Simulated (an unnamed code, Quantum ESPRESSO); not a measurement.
# STM corrugation of a 1T-SnS₂ monolayer as the tip is drawn back

A constant-current image of one layer of 1T-SnS₂, calculated for a sample bias of +1 V counted from a Fermi level inside the gap, has a known corrugation at one tip height. Whoever plans a scan at a safer distance wants to know how much of it is left when the tip is drawn back. The first attempt below contains an error in the decay law, which a check exposes and which is then corrected.

| quantity | symbol | value | unit | origin |
| --- | --- | --- | --- | --- |
| longer side of the surface cell | $a$ | 3.700 | Å | computed [1] |
| sine of the angle between its sides | $\sin\gamma$ | 0.8660 | – | computed [1] |
| decay constant of the planar mean of the density of the window (half the slope of its logarithm) | $\kappa$ | 1.454 | 1/Å | computed [1] |
| lower tip height over the top atom | $z_1$ | 2.5 | Å | chosen condition |
| greater tip height | $z_2$ | 3.5 | Å | chosen condition |
| corrugation, highest less lowest point, at the lower height | $\Delta z_1$ | 0.5349 | Å | computed [1] |

[1] Computed: Quantum ESPRESSO 7.5, plane-wave DFT, PBE, GBRV ultrasoft pseudopotentials; Tersoff-Hamann density of a window of states.

## Waves above the layer

In Tersoff–Hamann theory the current is proportional to the density $n$ of the sample's states in the bias window, taken at the centre of an s-like tip. Take the potential $V$ above the layer as constant and give all states of the window one energy $E$. The Schrödinger equation is then

$$\nabla^2\psi=\kappa_0^2\,\psi,\qquad \kappa_0^2=\frac{2m(V-E)}{\hbar^2}.$$

A Bloch state is a sum of waves with parallel wavevectors $\mathbf p=\mathbf k+\mathbf G'$, where $\mathbf G'$ is a reciprocal vector of the surface:

$$\psi_{\mathbf k}=\sum_{\mathbf p}c_{\mathbf p}\,e^{i\mathbf p\cdot\mathbf r}e^{-q_pz},\qquad q_p=\sqrt{\kappa_0^2+p^2}.$$

Squaring and summing over the window gives the lateral Fourier components of the density:

$$n(\mathbf r,z)=\sum_{\mathbf G}n_{\mathbf G}(z)\,e^{i\mathbf G\cdot\mathbf r},\qquad n_{\mathbf G}(z)=\sum_{\mathbf p}c_{\mathbf p}^{*}c_{\mathbf p+\mathbf G}\,e^{-(q_p+q_{|\mathbf p+\mathbf G|})z},$$

where the last sum runs over all states and their waves.

The mean part is $\mathbf G=0$. If the window holds states near the zone centre, their $p=0$ wave outlives the others, and the mean falls as $e^{-2\kappa_0z}$. On this assumption $\kappa_0$ is set equal to $\kappa$, the decay constant of the computed planar mean.

For the modulation only the shortest $\mathbf G$ is kept:

$$G=\frac{2\pi}{a\sin\gamma}=\frac{2\pi}{3.700\ \text{Å}\times0.8660}=1.961\ \text{Å}^{-1}.$$

Its two waves differ by $\mathbf G$. Since $q_p$ is a convex function of $\mathbf p$, the sum of the two decay constants is smallest when the waves sit at $\pm\mathbf G/2$, on the zone edge. The sum is then $2\sqrt{\kappa^2+G^2/4}$. For a state at the zone centre, the $p=0$ wave pairs with the wave at $\mathbf G$, and the sum is $\kappa+\sqrt{\kappa^2+G^2}$.

## First attempt

The image is a map of the current, and the current falls as $e^{-2\kappa z}$. Letting the corrugation fall in the same way gives

$$\Delta z_2=\Delta z_1e^{-2\kappa(z_2-z_1)}=0.5349\ \text{Å}\times e^{-2\times1.454\times(3.500-2.500)}=0.0292\ \text{Å}.$$

## The check

This result doesn't contain the lattice period: $G$ was worked out and never used. Yet for a very long period the tip sees a locally flat surface, rising and sinking slowly, and must follow it undiminished at any height. The law used above would flatten that surface just as strongly as a fine lattice.

The fault is that the feedback holds the current constant. The common decay of the whole density moves the contour but doesn't flatten it. What matters is the modulation relative to the mean. Write

$$n=A\,e^{-2\kappa z}\left[1+\mu(\mathbf r)\,e^{-\beta z}\right],$$

where $\beta$ is the decay rate of the modulated part less that of the mean. Setting $n$ constant and expanding the logarithm for a small modulation gives, about the mean height $\bar z$,

$$z(\mathbf r)=\bar z+\frac{\mu(\mathbf r)e^{-\beta\bar z}}{2\kappa},\qquad
\Delta z=\frac{(\mu_{\max}-\mu_{\min})\,e^{-\beta\bar z}}{2\kappa}.$$

The corrugation therefore falls as $e^{-\beta z}$, and $\beta$ vanishes for a long period, as it should.

## Corrected values

For the zone-edge pair,

$$\beta_{\rm edge}=2\sqrt{\kappa^2+G^2/4}-2\kappa=2\sqrt{1.454^2+1.961^2/4}-2\times1.454=0.5994\ \text{Å}^{-1},$$

$$\Delta z_2^{\rm edge}=0.5349\ \text{Å}\times e^{-0.5994\times(3.500-2.500)}=0.294\ \text{Å}.$$

For zone-centre states,

$$\beta_{\rm centre}=\sqrt{\kappa^2+G^2}-\kappa=\sqrt{1.454^2+1.961^2}-1.454=0.9872\ \text{Å}^{-1},$$

$$\Delta z_2^{\rm centre}=0.5349\ \text{Å}\times e^{-0.9872\times(3.500-2.500)}=0.199\ \text{Å}.$$

The assumption of a small modulation can be tested at the lower height. If the density decays at the rate $2\kappa$ everywhere, its ratio of crest to trough is

$$M_1=e^{2\kappa\Delta z_1}=e^{2\times1.454\times0.5349}=4.74.$$

This is far from 1, so the modulation is not small.

| quantity | this estimate | held against | unit | estimate less reference |
| --- | --- | --- | --- | --- |
| corrugation at the greater height, zone-edge limit | 0.294 | 0.557 (a) | Å | −0.263 (−47 %) |
| corrugation at the greater height, zone-centre limit | 0.199 | 0.557 (a) | Å | −0.358 (−64 %) |

(a) Full calculation, as in [1].

## Why the corrugation survives

The reference is the corrugation of the computed PBE density itself, not a measurement. It shows no loss: the value at the greater height is about 0.02 Å above the one at the lower height. The computed contour at the greater height is itself uneven from point to point by about that much, so the rise isn't resolved. Both limits of the model, however, predict a loss far larger than this unevenness.

The strong modulation can't be the whole cause. With a single modulated component of fixed shape, the crest-to-trough ratio shrinks whenever the modulation falls relative to the mean, however strong it is. Higher Fourier components can alter the balance, but they die faster still.

The likelier fault is the assumption about the mean. At positive sample bias electrons tunnel into empty states, and the conduction-band minimum of this indirect-gap layer lies at M, the midpoint of a zone edge. There $\mathbf k=\mathbf G/2$ and $-\mathbf k$ are equivalent, so the state can be chosen real. Its two slowest waves then have equal amplitudes $|c|$ and opposite phases $\pm\varphi$:

$$|\psi_M|^2=2|c|^2e^{-2qz}\left[1+\cos(\mathbf G\cdot\mathbf r+2\varphi)\right],\qquad q=\sqrt{\kappa_0^2+G^2/4}.$$

Mean and modulation decay together, $\beta=0$, and the corrugation stays as it was. The same holds for the sum over the three equivalent M points, whose waves all decay alike. The zone-edge estimate above had instead paired a zone-edge modulation with a zone-centre mean.

The value of $\kappa$ supports this reading. Taken as the decay constant of a $p=0$ wave, it would mean a barrier of roughly 8 eV, whereas in the full calculation the window lies only some 5 to 6 eV below the vacuum level, with its states at the shallow end. If $\kappa$ is really $q$, removing $G^2/4$ leaves a barrier of roughly 4.4 eV, which is much nearer. A run with a second plane-wave code points the same way: when the window is widened to about twice its width, so that higher empty states enter, $\kappa$ drops to about 1.1 Å⁻¹ and the corrugation falls to roughly a quarter over the same retreat. The dominance of M states in the narrow window is still argued, not shown, since the density isn't resolved by wavevector here. With the narrow window the second code also gives a small rise, of about 0.03 Å. The two slowest waves alone wouldn't explain a real rise. That code warned, however, that its exchange-correlation potential is rough where the density is thin, as it is at the tip. Its results can support a strong trend, but not a difference of a few hundredths of an ångström.

For this window of empty states, then, the full calculation leaves practically all of the corrugation after a retreat of 1 Å, where the simple model would leave 55 % or 37 %. That is not a property of the layer at any bias or doping. Because the window is counted from a Fermi level inside the gap, it holds only the lowest strip of the conduction band, and only a few wavevectors of the mesh contribute. In an n-doped sample, whose Fermi level lies close to the conduction band, +1 V reaches higher empty states, and the widened window shows that the corrugation can then fall strongly. In the second code it also falls strongly when the bias is reversed and filled states are imaged. Whoever plans a scan must therefore know where the sample's Fermi level lies before counting on an undiminished corrugation. The calculation also omits the tip's own barrier and the field in the gap, so the comparison doesn't test their effect on a real image.

## The input that limits the result

The limiting input is $\kappa$, through its meaning more than its digits. In the zone-edge formula

$$\frac{\delta(\Delta z_2)}{\Delta z_2}=-(z_2-z_1)\,\delta\beta,\qquad \frac{\partial\beta_{\rm edge}}{\partial\kappa}=\frac{2\kappa}{\sqrt{\kappa^2+G^2/4}}-2.$$

The derivative is about −0.3 at the value used and about −0.5 near 1.1 Å⁻¹, the rough value of $\kappa_0$ if M states carry the mean. Putting in that lower value alone would reduce the estimate by roughly 15 % and worsen the miss. The mean must be assigned to the right waves as well, which takes $\beta$ to zero. By contrast, with $\kappa$ and $\Delta z_1$ held, an error of 1 % in $a$ shifts the zone-edge estimate by only about 1 %, and $\Delta z_1$ enters in simple proportion. The table lists $a$ and $\sin\gamma$ as computed, but the cell was set beforehand and kept fixed, and the atoms were relaxed in it with the second code. How the corrugation of the full calculation responds to a different cell or to other atomic positions isn't tested here.

Wall times in the study that this comes from, which may hold more runs than are used here (PBE, SnS2, 3 atoms), on shared hosts:

| program | run | k-mesh | cutoff | hardware | runs | wall time |
| --- | --- | --- | --- | --- | --- | --- |
| unnamed code | relaxation of atoms | 12×12×1 | 420 eV | 2 threads of Arm Neoverse V1 | 1 | 10 s |
| unnamed code | SCF | 18×18×1 | 420 eV | 2 threads of Arm Neoverse V1 | 1 | 5.1 s |

Each time is that of one step. Some steps read the files of earlier runs, which need not all be listed here.
